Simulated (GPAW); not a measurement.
# YCl3 monolayer: work function by functional and basis, part 2 of 2

Aim: the work function of both faces of YCl3 monolayer, and its spread over functionals and bases. Where a layer proves gapped, the work function hangs on where the smearing puts the Fermi level, and the band edges take its place.

GPAW 26.7.0; GPAW, PAW setups; layer in a repeated cell with vacuum, relaxation of atoms and in-plane cell (the session's first sound run).

So far, upper work function (eV): step 3 (the slab's potential, PBE, GPAW) 5.79; step 4 (RPBE) 5.72; step 5 (LDA) 5.98.

### 6. OptPBE vdW: xc = "optPBE-vdW"

Level of this step: GPAW, PAW setups; slab in vacuum (GPAW).

The same geometry under optPBE-vdW, to see how far the functional moves the levels against the vacuum (the van der Waals functionals take revPBE setups).

File run.py:

```python
import json
import numpy as np
from ase import Atoms
from gpaw import GPAW, PW

slab = Atoms(
    ['Cl', 'Cl', 'Cl', 'Y', 'Y', 'Cl', 'Cl', 'Cl'],
    positions=[
        [4.34880, 0.00000, 7.00000],
        [-2.17440, 3.76617, 7.00000],
        [1.30472, 2.25985, 7.00000],
        [-0.00000, 4.01735, 8.49705],
        [3.47912, 2.00867, 8.49705],
        [2.60944, -0.00000, 9.99410],
        [-1.30472, 2.25985, 9.99410],
        [2.17440, 3.76617, 9.99410]],
    cell=[[6.95825, 0.0, 0.0], [-3.47912, 6.02602, 0.0], [0.0, 0.0, 16.9941]],
    pbc=[True, True, False])

slab.calc = GPAW(mode=PW(400), xc='optPBE-vdW', kpts={'size': (6, 6, 1), 'gamma': True},
                 occupations={'name': 'fermi-dirac', 'width': 0.05}, nbands='160%',
                 convergence={'density': 1e-05}, maxiter=200,
                 poissonsolver={'dipolelayer': 'xy'},
                 symmetry={'tolerance': 1e-3}, txt='slab.txt')
result = {}
energy = slab.get_potential_energy()
fermi = slab.calc.get_fermi_level()
v = slab.calc.get_electrostatic_potential().mean((0, 1)) - fermi
n = slab.calc.get_pseudo_density().mean((0, 1))
L = slab.cell[2, 2]
z = np.arange(len(v)) * L / len(v)
low, high = slab.positions[:, 2].min(), slab.positions[:, 2].max()
below, above = np.interp([low - 4.8, high + 4.8], z, v)
slopes = [np.interp(x, z, np.gradient(v, z)) for x in (low - 4.8, high + 4.8)]
eps = np.array([[slab.calc.get_eigenvalues(k, s) for k in range(len(slab.calc.get_ibz_k_points()))]
                for s in range(slab.calc.get_number_of_spins())]) - fermi
top, bottom = eps[eps < 0].max(), eps[eps > 0].min()
dipole = slab.get_dipole_moment()[2]
print(f'energy {energy:.4f} eV, Fermi level {fermi:.4f} eV, dipole {dipole:.5f} e A')
print(f'potential 4.8 A off the faces, from the Fermi level: lower {below:.4f} eV, upper {above:.4f} eV')
print(f'slope of the potential there: lower {slopes[0]:.5f}, upper {slopes[1]:.5f} eV/A')
print(f'nearest levels on the mesh: {top:.4f} and {bottom:.4f} eV')
print('magnetic moment', round(slab.get_magnetic_moment(), 3))
result.update(energy=energy, fermi=fermi, dipole=dipole, below=below, above=above, slopes=slopes, edges=[top, bottom],
              z=z.tolist(), v=v.tolist(), n=n.tolist(), positions=slab.positions.tolist(),
              forces=slab.get_forces(apply_constraint=False).tolist(), moments=slab.get_magnetic_moments().tolist())
json.dump(result, open('result.json', 'w'))
```

Command:

```
OMP_NUM_THREADS=1 OPENBLAS_NUM_THREADS=1 python run.py
```

Output:

```text
energy -98.8880 eV, Fermi level -3.0819 eV, dipole 0.00006 e A
potential 4.8 A off the faces, from the Fermi level: lower 5.9058 eV, upper 5.9058 eV
slope of the potential there: lower -0.00005, upper 0.00005 eV/A
nearest levels on the mesh: -2.6769 and 2.4856 eV
magnetic moment 0.0
```

It took 2.4 min on 1 thread of Arm Neoverse V1, shared host; peak memory 0.88 GiB.

Numbers from this step:

```
dipole along the normal                    : 6.33e-5 e·Å
levels nearest the Fermi level on the mesh : -2.677, 2.486 eV from the Fermi level
upper work function                        : 5.906 eV
lower work function                        : 5.906 eV
upper ionisation energy                    : 8.583 eV
```

Table of electrostatic potential energy of an electron (without an applied field's), less the Fermi level, planar mean by z:

| z (Å) | electrostatic potential energy of an electron (without an applied field's), less the Fermi level, planar mean (eV) |
| --- | --- |
| 0 | 5.91 |
| 1 | 5.91 |
| 2 | 5.91 |
| 3 | 5.91 |
| 4 | 5.90 |
| 5 | 5.86 |
| 6 | 4.72 |
| 7 | -10.0 |
| 8 | -3.42 |
| 9 | -3.35 |
| 10 | -9.97 |
| 11 | 4.74 |
| 12 | 5.86 |
| 13 | 5.90 |
| 14 | 5.91 |
| 15 | 5.91 |
| 16 | 5.91 |

The highest filled level lies 2.68 eV under the Fermi level, so the ionisation energy from the upper face is 5.906 + 2.68 = 8.583 eV, against 8.390 eV in the base run.

### 7. Self-consistent run: xc = "vdW-DF2"

The same geometry under vdW-DF2, to see how far the functional moves the levels against the vacuum (the van der Waals functionals take revPBE setups).

Changes to run.py since step 6:

```diff
@@ -19,3 +19,3 @@
 
-slab.calc = GPAW(mode=PW(400), xc='optPBE-vdW', kpts={'size': (6, 6, 1), 'gamma': True},
+slab.calc = GPAW(mode=PW(400), xc='vdW-DF2', kpts={'size': (6, 6, 1), 'gamma': True},
                  occupations={'name': 'fermi-dirac', 'width': 0.05}, nbands='160%',
```

Output:

```text
energy -369.5675 eV, Fermi level -3.1403 eV, dipole 0.00006 e A
potential 4.8 A off the faces, from the Fermi level: lower 5.9929 eV, upper 5.9929 eV
slope of the potential there: lower -0.00009, upper 0.00009 eV/A
nearest levels on the mesh: -2.7578 and 1.8814 eV
magnetic moment 0.0
```

It took 2.4 min on 1 thread; peak memory 0.87 GiB.

This step gave:

```
levels nearest the Fermi level on the mesh : -2.758, 1.881 eV from the Fermi level
upper work function                        : 5.993 eV
lower work function                        : 5.993 eV
upper ionisation energy                    : 8.751 eV
```

The highest filled level lies 2.76 eV under the Fermi level, so the ionisation energy from the upper face is 5.993 + 2.76 = 8.751 eV, against 8.390 eV in the base run.

### 8. Self-consistent run: xc = "revPBE"

The same geometry under revPBE, to see how far the functional moves the levels against the vacuum.

Changes to run.py since step 7:

```diff
@@ -19,3 +19,3 @@
 
-slab.calc = GPAW(mode=PW(400), xc='vdW-DF2', kpts={'size': (6, 6, 1), 'gamma': True},
+slab.calc = GPAW(mode=PW(400), xc='revPBE', kpts={'size': (6, 6, 1), 'gamma': True},
                  occupations={'name': 'fermi-dirac', 'width': 0.05}, nbands='160%',
```

Output:

```text
energy -37.1007 eV, Fermi level -2.9336 eV, dipole 0.00006 e A
potential 4.8 A off the faces, from the Fermi level: lower 5.7234 eV, upper 5.7234 eV
slope of the potential there: lower -0.00005, upper 0.00005 eV/A
nearest levels on the mesh: -2.5986 and 2.6175 eV
magnetic moment 0.0
```

Wall time 2 min (1 thread); peak memory 0.41 GiB.

This step gave:

```yaml
levels_nearest_the_fermi_level_on_the_mesh: -2.599, 2.618 eV from the Fermi level
upper_work_function: 5.723 eV
lower_work_function: 5.723 eV
upper_ionisation_energy: 8.322 eV
```

The highest filled level lies 2.60 eV under the Fermi level, so the ionisation energy from the upper face is 5.723 + 2.60 = 8.322 eV, against 8.390 eV in the base run.

### 9. Real-space grid: mode = "fd"

A real-space grid is a second complete basis, so it checks the plane-wave result.

Changes to run.py since step 8:

```diff
@@ -3,3 +3,3 @@
 from ase import Atoms
-from gpaw import GPAW, PW
+from gpaw import GPAW
 
@@ -19,3 +19,3 @@
 
-slab.calc = GPAW(mode=PW(400), xc='revPBE', kpts={'size': (6, 6, 1), 'gamma': True},
+slab.calc = GPAW(mode='fd', h=0.18, xc='PBE', kpts={'size': (6, 6, 1), 'gamma': True},
                  occupations={'name': 'fermi-dirac', 'width': 0.05}, nbands='160%',
```

Output:

```text
energy -38.5722 eV, Fermi level -5.8028 eV, dipole 0.00000 e A
potential 4.8 A off the faces, from the Fermi level: lower 5.8028 eV, upper 5.8028 eV
slope of the potential there: lower -0.00001, upper 0.00001 eV/A
nearest levels on the mesh: -2.5866 and 2.5499 eV
magnetic moment 0.0
```

Wall time 6.2 min (1 thread); peak memory 1.3 GiB.

Numbers from this step:

| Property | Result |
| --- | --- |
| dipole along the normal | 3.18e-7 e·Å |
| levels nearest the Fermi level on the mesh | -2.587, 2.550 eV from the Fermi level |
| upper work function | 5.803 eV |
| lower work function | 5.803 eV |
| upper ionisation energy | 8.389 eV |

The highest filled level lies 2.59 eV under the Fermi level, so the ionisation energy from the upper face is 5.803 + 2.59 = 8.389 eV, against 8.390 eV in the base run.

### 10. Atomic orbitals: mode = "lcao"

Atom-centred orbitals end a few angstrom from the surface, which tests how much the density's tail matters.

Changes to run.py since step 9:

```diff
@@ -19,4 +19,4 @@
 
-slab.calc = GPAW(mode='fd', h=0.18, xc='PBE', kpts={'size': (6, 6, 1), 'gamma': True},
-                 occupations={'name': 'fermi-dirac', 'width': 0.05}, nbands='160%',
+slab.calc = GPAW(mode='lcao', basis='dzp', h=0.18, xc='PBE', kpts={'size': (6, 6, 1), 'gamma': True},
+                 occupations={'name': 'fermi-dirac', 'width': 0.05}, nbands='120%',
                  convergence={'density': 1e-05}, maxiter=200,
```

Output:

```text
energy -36.3631 eV, Fermi level -5.2521 eV, dipole 0.00000 e A
potential 4.8 A off the faces, from the Fermi level: lower 5.2521 eV, upper 5.2521 eV
slope of the potential there: lower -0.00000, upper 0.00000 eV/A
nearest levels on the mesh: -3.0462 and 1.9653 eV
magnetic moment 0.0
```

Run time: 46 s. Hardware: 1 thread; peak memory 0.47 GiB.

Numbers from this step:

```yaml
dipole_along_the_normal: 3.56e-7 e·Å
levels_nearest_the_fermi_level_on_the_mesh: -3.046, 1.965 eV from the Fermi level
upper_work_function: 5.252 eV
lower_work_function: 5.252 eV
upper_ionisation_energy: 8.298 eV
```

The electrostatic potential energy of an electron (without an applied field's), less the Fermi level, planar mean by z:

```csv
z (Å),"electrostatic potential energy of an electron (without an applied field's), less the Fermi level, planar mean (eV)"
0,5.25
1,5.25
2,5.25
3,5.25
4,5.25
5,5.23
6,4.19
7,-10.6
8,-4.01
9,-3.95
10,-10.6
11,4.21
12,5.23
13,5.25
14,5.25
15,5.25
16,5.25
```

The highest filled level lies 3.05 eV under the Fermi level, so the ionisation energy from the upper face is 5.252 + 3.05 = 8.298 eV, against 8.390 eV in the base run.

### 11. All levels side by side

Times are for 1 thread of Arm Neoverse V1, shared host. The series side by side:

```
no.         run  upper ionisation energy (eV)     time  memory (GiB)
  1          pw                         8.390  1.9 min          0.41
  2        RPBE                         8.335    2 min          0.41
  3         LDA                         8.551  1.8 min           0.4
  4  optPBE vdW                         8.583  2.4 min          0.88
  5     vdW DF2                         8.751  2.4 min          0.87
  6      revPBE                         8.322    2 min          0.41
  7          fd                         8.389  6.2 min           1.3
  8        lcao                         8.298     46 s          0.47
```

### 12. Side by side

Results and costs are gathered.

This step: comparison of work functions, dipole and cost (GPAW 26.7.0).

Ladder, by row:

| step | code | work function, upper (eV) | work function, lower (eV) | dipole (e Å) | wall time (s) | peak memory (GiB) | threads |
| --- | --- | --- | --- | --- | --- | --- | --- |
| pw | GPAW | 5.788 | 5.788 | 6.35e-5 | 115.2 | 0.41 | 1 |
| RPBE | GPAW | 5.724 | 5.724 | 6.32e-5 | 122.8 | 0.41 | 1 |
| LDA | GPAW | 5.98 | 5.98 | 6.48e-5 | 108.8 | 0.4 | 1 |
| optPBE-vdW | GPAW | 5.906 | 5.906 | 6.33e-5 | 145 | 0.88 | 1 |
| vdW-DF2 | GPAW | 5.993 | 5.993 | 6.33e-5 | 141.8 | 0.87 | 1 |
| revPBE | GPAW | 5.723 | 5.723 | 6.33e-5 | 122.5 | 0.41 | 1 |
| fd | GPAW | 5.803 | 5.803 | 3.18e-7 | 372.7 | 1.33 | 1 |
| lcao | GPAW | 5.252 | 5.252 | 3.56e-7 | 45.68 | 0.47 | 1 |

### 13. A changed run

One more run, with changed settings.

This step: GPAW, PAW setups; slab in vacuum (GPAW 26.7.0).

Changes to run.py since step 10:

```diff
@@ -3,3 +3,3 @@
 from ase import Atoms
-from gpaw import GPAW
+from gpaw import GPAW, PW
 
@@ -19,5 +19,5 @@
 
-slab.calc = GPAW(mode='lcao', basis='dzp', h=0.18, xc='PBE', kpts={'size': (6, 6, 1), 'gamma': True},
-                 occupations={'name': 'fermi-dirac', 'width': 0.05}, nbands='120%',
-                 convergence={'density': 1e-05}, maxiter=200,
+slab.calc = GPAW(mode=PW(60), xc='PBE', kpts={'size': (6, 6, 1), 'gamma': True},
+                 occupations={'name': 'fermi-dirac', 'width': 0.05}, nbands='160%',
+                 convergence={'density': 1e-05}, maxiter=50,
                  poissonsolver={'dipolelayer': 'xy'},
```

Output:

```text
energy 136.0350 eV, Fermi level -2.1629 eV, dipole 0.00006 e A
potential 4.8 A off the faces, from the Fermi level: lower 5.8367 eV, upper 5.8367 eV
slope of the potential there: lower -0.10079, upper 0.10079 eV/A
nearest levels on the mesh: -3.7391 and 1.8117 eV
magnetic moment 0.0
```

Wall time 9.2 s (1 thread); peak memory 0.14 GiB.

The run finished. A setting was moved off its sound value on purpose, so it serves as a test and not as the result.

The fault put into the input: a cutoff far too low (ecut = 60).

### 14. Results

```yaml
work_function_both_faces_fermi_level_placed_in_the_gap_by_the_smearing: 5.79 eV
ionisation_energy_from_the_upper_face_highest_filled_level_on_the_mesh: 8.39 eV
electron_affinity_from_the_upper_face_lowest_empty_kohn_sham_level_on_the_mesh: 3.25 eV
dipole_along_the_normal: 6.4e-5 e Å, near the numerical noise
```

What this shows: With plane waves and PBE the ionisation energy from the upper face is 8.39 eV and the Kohn-Sham electron affinity 3.25 eV. The levels nearest the Fermi level on the mesh lie 5.14 eV apart, so the slab is gapped there: the smearing puts the Fermi level inside the gap, and from either face the ionisation energy is the work function plus 2.6 eV. Both are Kohn-Sham levels on the mesh, and semilocal gaps are too small, so the affinity tends to come out too large and the ionisation energy too small. Work functions of a gapped slab move with the place of the Fermi level in the gap; over the runs without a planted fault the highest filled level on the mesh lies 8.30 (lcao) to 8.75 eV (vdW-DF2) under the upper vacuum level. The layer's cell and atoms come from the relaxation; spin-orbit coupling and temperature are left out.

[Logs are printed without paths, hosts, clocks, repeated set-up lines and the standing remarks that a program may print on its own settings, such as how far it seeks lower states.]

[Hosts, paths, dates, database ids (printed as entryN), source tags and the programs' standing remarks are cut or masked in the printed files.]
